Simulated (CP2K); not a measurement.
# Inner-shell spectrum of p-benzoquinone

Where do the core excitations of p-benzoquinone lie (C K edge), and which settings decide that?

Calculated with CP2K 2026.2; linear-response TDDFT with core-valence separation, all-electron GAPW.

### 1. Set-up

Bond lengths: O1–C2 1.223 Å, C2–C3 1.476 Å, C3–C4 1.336 Å, C4–C5 1.476 Å, C5–O6 1.223 Å, C5–C7 1.476 Å, C2–C8 1.476 Å, C7–C8 1.336 Å, C3–H9 1.083 Å, C4–H10 1.083 Å, C7–H11 1.083 Å, C8–H12 1.083 Å. Angles: O1–C2–C3 121.3°, O1–C2–C8 121.3°, C3–C2–C8 117.4°, C2–C3–C4 121.3°, C2–C3–H9 116.5°, C4–C3–H9 122.2°, C3–C4–C5 121.3°, C3–C4–H10 122.2°, C5–C4–H10 116.5°, C4–C5–O6 121.3°, C4–C5–C7 117.4°, O6–C5–C7 121.3°, C5–C7–C8 121.3°, C5–C7–H11 116.5°.

### 2. Geometry

The start structure is a rough guess, built from the bonding pattern.

File run.inp:

```
&GLOBAL
  PROJECT mol
  RUN_TYPE GEO_OPT
  PRINT_LEVEL LOW
  PREFERRED_DIAG_LIBRARY SCALAPACK
&END GLOBAL
&MOTION
  &GEO_OPT
    OPTIMIZER BFGS
    MAX_ITER 60
    MAX_FORCE 6.0E-4
    MAX_DR 6.0E-3
    RMS_DR 3.0E-3
  &END GEO_OPT
&END MOTION
&FORCE_EVAL
  &DFT
    BASIS_SET_FILE_NAME BASIS_MOLOPT_UZH
    POTENTIAL_FILE_NAME POTENTIAL_UZH
    CHARGE 0
    &MGRID
      CUTOFF 320
      REL_CUTOFF 40
    &END MGRID
    &SCF
      EPS_SCF 1.0E-6
      MAX_SCF 60
    &END SCF
    &XC
      &XC_FUNCTIONAL PBE
      &END XC_FUNCTIONAL
    &END XC
  &END DFT
  &SUBSYS
    &CELL
      ABC 13 13 13
      PERIODIC XYZ
    &END CELL
    &TOPOLOGY
      &CENTER_COORDINATES
      &END CENTER_COORDINATES
    &END TOPOLOGY
    &COORD
      O     2.607000    0.519300   -0.037800
      C     1.407500    0.280300   -0.020400
      C     0.409800    1.366900    0.041100
      C    -0.900800    1.105800    0.060100
      C    -1.407500   -0.280300    0.020400
      O    -2.607000   -0.519300    0.037800
      C    -0.409800   -1.366900   -0.041100
      C     0.900800   -1.105800   -0.060100
      H     0.798000    2.377800    0.069700
      H    -1.645700    1.891100    0.105100
      H    -0.798000   -2.377800   -0.069700
      H     1.645700   -1.891100   -0.105100
    &END COORD
    &KIND O
      BASIS_SET TZV2P-MOLOPT-PBE-GTH-q6
      POTENTIAL GTH-PBE-q6
    &END KIND
    &KIND C
      BASIS_SET TZV2P-MOLOPT-PBE-GTH-q4
      POTENTIAL GTH-PBE-q4
    &END KIND
    &KIND H
      BASIS_SET TZV2P-MOLOPT-PBE-GTH-q1
      POTENTIAL GTH-PBE-q1
    &END KIND
  &END SUBSYS
&END FORCE_EVAL
```

Run with:

```sh
> OMP_NUM_THREADS=4 cp2k.psmp -i run.inp -o run.out
```

Numbers of over 12 decimals in the logs are rounded to 6 here.

Log:

```text
 [... set-up and first SCF ...]
    14 DIIS/Diag.  0.14E-05    1.0     0.00000066       -68.4977282876 -2.86E-11
  *** SCF run converged in    14 steps ***
  Electronic density on regular grids:        -39.9999999795        0.0000000205
  Core density on regular grids:               39.9999999975       -0.0000000025
  Total charge density on r-space grids:        0.0000000180
  Total charge density g-space grids:           0.0000000180
  Overlap energy of the core charge distribution:               3.99665e-06
[...]
Total charge density on r-space grids:        0.0000001037
  Total charge density g-space grids:           0.0000001037
  Overlap energy of the core charge distribution:               3.13405e-06
  Self energy of the core charge distribution:               -168.698848
  Core Hamiltonian energy:                                     50.445684
  Hartree energy:                                              68.504360
  Exchange-correlation energy:                                -18.750705
  Total energy:                                               -68.499506
 ENERGY| Total FORCE_EVAL ( QS ) energy [hartree]            -68.499506
```

Wall time 1.9 min (4 threads of Arm Neoverse V1, shared host); peak memory 1.3 GiB.

The optimisation converged. Bond lengths (Å): O1–C2 1.237, C2–C3 1.481, C2–C8 1.481, C3–C4 1.348, C4–C5 1.481, C5–O6 1.237, C5–C7 1.481, C7–C8 1.348, C–H 1.091.

### 3. C K edge, PBEh(45%), aug-cc-pVDZ

One atom of each bonding pattern is excited: C2 (bonded to 2 C and O), counted 2 times and C3 (bonded to 2 C and H), counted 4 times.

File run.inp:

```
&GLOBAL
  PROJECT mol
  RUN_TYPE ENERGY
  PRINT_LEVEL LOW
  PREFERRED_DIAG_LIBRARY SCALAPACK
&END GLOBAL
&FORCE_EVAL
  &DFT
    BASIS_SET_FILE_NAME EMSL_BASIS_SETS
    POTENTIAL_FILE_NAME POTENTIAL
    AUTO_BASIS RI_XAS MEDIUM
    CHARGE 0
    &MGRID
      CUTOFF 300
      REL_CUTOFF 50
      NGRIDS 5
    &END MGRID
    &QS
      METHOD GAPW
    &END QS
    &POISSON
      PERIODIC NONE
      PSOLVER WAVELET
    &END POISSON
    &SCF
      SCF_GUESS ATOMIC
      EPS_SCF 1.0E-07
      MAX_SCF 60
    &END SCF
    &XC
      &XC_FUNCTIONAL
        &HYB_GGA_XC_PBEH
          _BETA 0.45
        &END HYB_GGA_XC_PBEH
      &END XC_FUNCTIONAL
      &HF
        FRACTION 0.45
        &MEMORY
          MAX_MEMORY 6000
        &END MEMORY
      &END HF
    &END XC
    &XAS_TDP
      &DONOR_STATES
        DEFINE_EXCITED BY_INDEX
        ATOM_LIST 2 3
        STATE_TYPES 1s 1s
        N_SEARCH 8
        LOCALIZE
      &END DONOR_STATES
      TAMM_DANCOFF T
      N_EXCITED 30
      GRID C 150 200
      &KERNEL
        RI_REGION 3
        &XC_FUNCTIONAL
          &HYB_GGA_XC_PBEH
            _BETA 0.45
          &END HYB_GGA_XC_PBEH
        &END XC_FUNCTIONAL
        &EXACT_EXCHANGE
          FRACTION 0.45
        &END EXACT_EXCHANGE
      &END KERNEL
    &END XAS_TDP
    &LOCALIZE
    &END LOCALIZE
  &END DFT
  &SUBSYS
    &CELL
      ABC 14 14 14
      PERIODIC NONE
    &END CELL
    &TOPOLOGY
      &CENTER_COORDINATES
      &END CENTER_COORDINATES
    &END TOPOLOGY
    &COORD
      O     2.622633    0.540618   -0.000964
      C     1.411303    0.287718   -0.007591
      C     0.406344    1.374532    0.042989
      C    -0.914267    1.106786    0.059883
      C    -1.411303   -0.287718    0.007591
      O    -2.622633   -0.540618    0.000964
      C    -0.406344   -1.374532   -0.042989
      C     0.914267   -1.106786   -0.059883
      H     0.805064    2.389153    0.071655
      H    -1.673432    1.888555    0.104755
      H    -0.805064   -2.389153   -0.071655
      H     1.673432   -1.888555   -0.104755
    &END COORD
    &KIND O
      BASIS_SET aug-cc-pVDZ
      POTENTIAL ALL
    &END KIND
    &KIND C
      BASIS_SET aug-cc-pVDZ
      POTENTIAL ALL
    &END KIND
    &KIND H
      BASIS_SET aug-cc-pVDZ
      POTENTIAL ALL
    &END KIND
  &END SUBSYS
&END FORCE_EVAL
```

Log:

```text
[banner, memory and clock lines left out]
 [... set-up lines ...]
 [... banner ...]
 TOTAL NUMBERS AND MAXIMUM NUMBERS
  Total number of            - Atomic kinds:                                   3
                             - Atoms:                                         12
                             - Shell sets:                                    84
                             - Shells:                                        92
                             - Primitive Cartesian functions:                164
                             - Cartesian basis functions:                    236
                             - Spherical basis functions:                    220
  Maximum angular momentum of the orbital basis functions:                     2
 SCF PARAMETERS         Density guess:                                    ATOMIC
                        max_scf:                                              60
                        max_scf_history:                                       0
                        max_diis:                                              4
                        eps_scf:                                        1.00E-07
                        eps_scf_history:                                0.00E+00
                        eps_diis:                                       1.00E-01
                        eps_eigval:                                     1.00E-05
                        level_shift [a.u.]:                             0.000000
                        Mixing method:                           DIRECT_P_MIXING
                        No outer SCF
 Extrapolation method: initial_guess
 Number of electrons:                                                         56
 Number of occupied orbitals:                                                 28
 Number of molecular orbitals:                                                28
 Number of orbital functions:                                                220
 Number of independent orbital functions:                                    220
 SCF WAVEFUNCTION OPTIMIZATION
  Step     Update method      Time    Convergence         Total energy    Change
     1 P_Mix/Diag. 0.40E+00   13.9     2.84220225      -383.2790424020 -3.83E+02
     2 P_Mix/Diag. 0.40E+00    2.9     1.54811999      -382.1297386224  1.15E+00
     3 P_Mix/Diag. 0.40E+00    2.9     0.87115169      -381.6103050025  5.19E-01
     4 P_Mix/Diag. 0.40E+00    2.9     0.48917577      -381.3625231451  2.48E-01
     5 P_Mix/Diag. 0.40E+00    2.9     0.27476068      -381.2376414063  1.25E-01
     6 P_Mix/Diag. 0.40E+00    2.8     0.15337967      -381.1715804889  6.61E-02
     7 P_Mix/Diag. 0.40E+00    2.9     0.08484270      -381.1352651556  3.63E-02
     8 DIIS/Diag.  0.21E-02    2.9     0.06477967      -381.1147280881  2.05E-02
     9 DIIS/Diag.  0.52E-03    2.9     0.00058196      -381.0858648618  2.89E-02
    10 DIIS/Diag.  0.69E-03    2.9     0.00133468      -381.0858641172  7.45E-07
    11 DIIS/Diag.  0.39E-03    3.0     0.00082369      -381.0858654745 -1.36E-06
    12 DIIS/Diag.  0.74E-04    2.9     0.00003605      -381.0858657770 -3.02E-07
    13 DIIS/Diag.  0.23E-04    2.9     0.00003088      -381.0858657797 -2.68E-09
    14 DIIS/Diag.  0.45E-05    2.9     0.00000607      -381.0858657800 -3.14E-10
    15 DIIS/Diag.  0.15E-05    2.9     0.00000169      -381.0858657800 -3.50E-11
    16 DIIS/Diag.  0.29E-06    2.9     0.00000081      -381.0858657800 -1.88E-12
    17 DIIS/Diag.  0.33E-06    2.9     0.00000029      -381.0858657800  0.00E+00
    18 DIIS/Diag.  0.21E-06    2.9     0.00000014      -381.0858657800 -3.98E-13
    19 DIIS/Diag.  0.36E-07    2.9     0.00000001      -381.0858657800  1.71E-13
  *** SCF run converged in    19 steps ***
  Electronic density on regular grids:        -41.1600857955       14.8399142045
  Core density on regular grids:               56.0000000000       -0.0000000000
  Hard and soft densities (Lebedev):         -289.4028679311     -274.5629530645
  Total Rho_soft + Rho1_hard - Rho1_soft      -56.0000006620
  Total charge density (r-space):              -0.0000006620
  Total Rho_soft + Rho0_soft (g-space):        -0.0000007505
  Overlap energy of the core charge distribution:               1.29641e-05
  Self energy of the core charge distribution:               -326.138616
  Core Hamiltonian energy:                                    -55.413842
  Hartree energy:                                             116.180910
  Exchange-correlation energy:                                -11.509762
  Hartree-Fock Exchange energy:                               -21.992484
  GAPW| Exc from hard and soft atomic rho1:                   -17.198056
  GAPW| local Eh = 1 center integrals:                        -65.014029
  Total energy:                                              -381.085866
  !===========================================================================!
  !                              XAS TDP                                      !
  !    Starting TDDFPT driven X-rays absorption spectroscopy calculations     !
  !===========================================================================!
  # Create and initialize the XAS_TDP environment
 LOCALIZE| The spread relative to a set of orbitals is computed
 LOCALIZE| Orbitals to be localized: Those with index between          1 and        8
 LOCALIZE| Spread defined by the Berry phase operator
 LOCALIZE| Optimal unitary transformation generated by Jacobi algorithm
  XAS_TDP| Reference calculation: Restricted Closed-Shell Kohn-Sham
  XAS_TDP| Tamm-Dancoff Approximation (TDA): On
  XAS_TDP| Transition Dipole Representation: VELOCITY
  XAS_TDP| EPS_PGF_XAS: 1.0E-05 (= EPS_PGF_ORB)
  XAS_TDP| EPS_FILTER: 1.0E-10
  XAS_TDP| Radial Grid(s) Info: Kind,  na,  nr
                                   C, 150, 200
  XAS_TDP| RI Region's Radius:  3.00 Ang
  XAS_TDP| XC Kernel Functional(s) used for the kernel:
 [... set-up lines ...]
  XAS_TDP| Exact Exchange Kernel: Yes
  EXACT_EXCHANGE| Scale: 0.450
  EXACT_EXCHANGE| Potential : Coulomb
  EXACT_EXCHANGE| EPS_SCREENING: 1.0E-08
  XAS_TDP| Overlap matrix occupation:  1.00
  # Localizing core orbitals for better identification
    Spread Functional     sum_in -w_i ln(|z_in|^2)    sum_in w_i(1-|z_in|^2)
                          sum_in w_i(1-|z_in|^2)/n
    Initial Spread (Berry) :               117.3867775345       72.8015949158
                                             9.1001993645
    Localization by iterative Jacobi rotation
    Localization  for spin   1 converged in      4 iterations
    Spread Functional     sum_in -w_i ln(|z_in|^2)    sum_in w_i(1-|z_in|^2)
                          sum_in w_i(1-|z_in|^2)/n
    Total Spread (Berry) :                   0.6975628283        0.6969629074
                                             0.0871203634
  # Diagonalize localized MOs wrt the KS matrix in the subspace of each excited
    atom for better donor state identification.
  # Assign the relevant subset of the    8  lowest energy MOs to excited atoms
                    Associated    Associated        Distance to   MO spread (Ang^2)
  Spin  MO index    atom index     atom kind    MO center (Ang)   -w_i ln(|z_ij|^2)
     1         3             2             C          7.513E-05           2.755E-02
     1         8             3             C          1.394E-05           2.757E-02
  # Integrating the xc kernel on the atomic grids ...
      Excited atom, natoms in RI_REGION:
                 2                    9
                 3                    9
  # Computing the RI 3-center Coulomb integrals ...
  # Computing the RI 3-center Exchange integrals for batch    1(/   1) of 2 atoms of kind: C
  # Start of calculations for donor state of type 1s for atom   2 of kind C
    The following localized MO(s) have been associated with the donor state(s)
    based on the overlap with the components of a minimal STO basis:
                                             Spin   MO index     overlap(sum)
                                                1          3          0.98867
    The next best overlap for spin 1 is 0.00000 for MO with index    1
    Mulliken population analysis retricted to the associated MO(s) yields:
                                                  Spin  MO index     charge
                                                     1         3      0.988
    Calculations done:
    First singlet XAS excitation energy (eV):                281.320217
  # Start of calculations for donor state of type 1s for atom   3 of kind C
    The following localized MO(s) have been associated with the donor state(s)
    based on the overlap with the components of a minimal STO basis:
                                             Spin   MO index     overlap(sum)
                                                1          8          0.97980
    The next best overlap for spin 1 is 0.00000 for MO with index    1
    Mulliken population analysis retricted to the associated MO(s) yields:
                                                  Spin  MO index     charge
                                                     1         8      0.978
    Calculations done:
    First singlet XAS excitation energy (eV):                280.033766
  !===========================================================================!
  !     End of TDDFPT driven X-rays absorption spectroscopy calculations      !
  !===========================================================================!
 ENERGY| Total FORCE_EVAL ( QS ) energy [hartree]           -381.085866
```

Elapsed: 75 s, on 4 threads; peak memory 2.9 GiB.

220 basis functions. The leading line of an atom is its first one with 35 % of the strongest within 2.5 eV of its lowest line over the strength cut. The first lines with a strength over 0.0015, states within 0.01 eV together:

| atom | energy (eV) | states | strength, one atom |
| --- | --- | --- | --- |
| C2 (bonded to 2 C and O), 2 alike | 281.32 | 1 | 0.0472 |
|  | 285.70 | 1 | 0.0267 |
|  | 288.44 | 1 | 0.0045 |
|  | 289.69 | 1 | 0.0034 |
|  | 289.71 | 1 | 0.0046 |
|  | 290.20 | 1 | 0.0232 |
|  | 290.26 | 1 | 0.0024 |
| C3 (bonded to 2 C and H), 4 alike | 280.03 | 1 | 0.0368 |
|  | 283.18 | 1 | 0.0176 |
|  | 284.99 | 1 | 0.0016 |
|  | 285.23 | 1 | 0.0129 |
|  | 286.16 | 1 | 0.0051 |
|  | 286.86 | 1 | 0.0045 |
|  | 287.29 | 1 | 0.0032 |

On this uncorrected scale the thresholds (GW2X ionisation energy less its shift, from the run below) lie at C2 289.3 and C3 287.4 eV; lines above them are discretised continuum.

Broadened with Gaussians of full width 0.5 eV, alike atoms added (oscillator strength per eV; rows of zeros left out):

| E (eV) | sum | C2 | C3 |
| --- | --- | --- | --- |
| 279.50 | 0.012 | 0.000 | 0.012 |
| 279.75 | 0.114 | 0.000 | 0.114 |
| 280.00 | 0.272 | 0.000 | 0.272 |
| 280.25 | 0.165 | 0.000 | 0.165 |
| 280.50 | 0.026 | 0.000 | 0.026 |
| 280.75 | 0.006 | 0.005 | 0.001 |
| 281.00 | 0.057 | 0.057 | 0.000 |
| 281.25 | 0.167 | 0.167 | 0.000 |
| 281.50 | 0.124 | 0.124 | 0.000 |
| 281.75 | 0.023 | 0.023 | 0.000 |
| 282.00 | 0.001 | 0.001 | 0.000 |
| 282.50 | 0.001 | 0.000 | 0.001 |
| 282.75 | 0.017 | 0.000 | 0.017 |
| 283.00 | 0.091 | 0.000 | 0.091 |
| 283.25 | 0.125 | 0.000 | 0.125 |
| 283.50 | 0.043 | 0.000 | 0.043 |
| 283.75 | 0.004 | 0.000 | 0.004 |
| 284.50 | 0.001 | 0.000 | 0.001 |
| 284.75 | 0.014 | 0.000 | 0.014 |
| 285.00 | 0.066 | 0.000 | 0.066 |
| 285.25 | 0.113 | 0.011 | 0.102 |
| 285.50 | 0.110 | 0.065 | 0.044 |
| 285.75 | 0.108 | 0.097 | 0.011 |
| 286.00 | 0.065 | 0.036 | 0.029 |
| 286.25 | 0.041 | 0.003 | 0.037 |
| 286.50 | 0.027 | 0.000 | 0.027 |
| 286.75 | 0.042 | 0.000 | 0.042 |
| 287.00 | 0.042 | 0.000 | 0.042 |
| 287.25 | 0.050 | 0.000 | 0.050 |
| 287.50 | 0.065 | 0.000 | 0.065 |
| 287.75 | 0.059 | 0.000 | 0.059 |
| 288.00 | 0.056 | 0.003 | 0.053 |
| 288.25 | 0.057 | 0.013 | 0.044 |
| 288.50 | 0.072 | 0.018 | 0.054 |
| 288.75 | 0.103 | 0.009 | 0.093 |
| 289.00 | 0.109 | 0.005 | 0.105 |
| 289.25 | 0.050 | 0.006 | 0.044 |
| 289.50 | 0.032 | 0.021 | 0.011 |
| 289.75 | 0.047 | 0.040 | 0.008 |
| 290.00 | 0.108 | 0.075 | 0.033 |
| 290.25 | 0.196 | 0.108 | 0.088 |
| 290.50 | 0.144 | 0.057 | 0.087 |
| 290.75 | 0.080 | 0.018 | 0.062 |
| 291.00 | 0.080 | 0.022 | 0.057 |
| 291.25 | 0.061 | 0.038 | 0.023 |

(Part 1 of 3 ends here.)

[Banner, clock and machine lines of the logs are left out without a mark of their own.]

[Logs are printed without paths, hosts, clocks, repeated set-up lines and the standing remarks that a program may print on its own settings, such as how far it seeks lower states.]

[Hosts, paths, dates, database ids (printed as entryN), source tags and the programs' standing remarks are cut or masked in the printed files.]
